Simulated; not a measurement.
# Te2W monolayer (1T): optical mode 2 Eu against strain, fitted and tested on a withheld row

System: Te2W monolayer (1T), 1 W and 2 Te in the cell. From the study “Te2W monolayer (1T): modes against biaxial strain in the plane of the sheet”.

Method: DFT LDA, scalar-relativistic, plane waves, PAW; PAW set soft_1. Settings shared by all rows: cutoff 420 eV. These are harmonic frequencies at zero temperature: anharmonic shifts, linewidths and thermal expansion are left out. Spin-orbit coupling is left out, which can matter for the heavy elements here. The starting cell was built on a prototype and not taken from a measurement. The PAW files were made for PBE; the program adapts parts of them to the functional of the run, but their partial waves stay those of PBE, an approximation that was not tested in this session. Only the zone centre was solved, so an instability at another wavevector cannot show here.

Optical modes are counted from below at rest and tracked from member to member by their patterns, and modes that stay within 0.3 cm⁻¹ of each other stand once; labels, where given, are those at rest; the cell is clamped and the atoms are relaxed; all runs use 15×15×1 k points and Methfessel-Paxton smearing of 0.2 eV.

Computed values, one withheld:

| strain (%) | optical mode 2 Eu (cm⁻¹) |
| --- | --- |
| -3 | 159.42 |
| -2 | ? |
| -1 | 156.83 |
| 0 | 155.02 |
| 1 | 152.81 |
| 2 | 150.23 |
| 3 | 147.26 |
| 4 | 143.90 |
| 5 | 140.15 |

**Question.** Fit the rows given and predict the optical mode 2 Eu at strain = -2 %.

**Law.** A mode that keeps its pattern shifts smoothly with strain, linearly at first; a cubic holds the slope and its change. In symbols, ω = c0 + c1 x + c2 x² + c3 x³, x in %, with optical mode 2 Eu in cm⁻¹.

**Fit.** Least squares on 8 rows gives c0 = 155.01, c1 = -2.0152, c2 = -0.18558 and c3 = -0.0011816.

| strain (%) | computed | fit | computed − fit |
| --- | --- | --- | --- |
| -3 | 159.42 | 159.417 | 0.003 |
| -1 | 156.83 | 156.841 | -0.011 |
| 0 | 155.02 | 155.010 | 0.010 |
| 1 | 152.81 | 152.808 | 0.002 |
| 2 | 150.23 | 150.228 | 0.002 |
| 3 | 147.26 | 147.262 | -0.002 |
| 4 | 143.90 | 143.904 | -0.004 |
| 5 | 140.15 | 140.147 | 0.003 |

At zero strain the mode shifts by -2.02 cm⁻¹, or -1.3 %, for each percent of strain.

**Prediction.** At strain = -2 % the law predicts 158.308 cm⁻¹. The computed value is 158.25 cm⁻¹, 0.058 below the prediction (under 0.1 % of it). The row lies between fitted rows, so this is an interpolation. The miss is 10 times the rms residual of the fit, 0.006.

Wall times in the study that this comes from, which may hold more runs than are used here (LDA, Te2W, 3 atoms, cutoff 420 eV), all on 4 threads of Arm Neoverse V2, shared host:

| run | k-mesh | runs | wall time |
| --- | --- | --- | --- |
| cell relaxation | 6×6×1 | 1 | 7.3 s |
| cell relaxation | 15×15×1 | 2 | 13 to 17 s each |
| DFPT phonons | 15×15×1 | 9 | 89 s to 1.7 min each |
| relaxation of atoms | 15×15×1 | 8 | 14 to 17 s each |

[Hosts, paths, dates, database ids (printed as entryN), source tags and the programs' standing remarks are cut or masked in the printed files.]
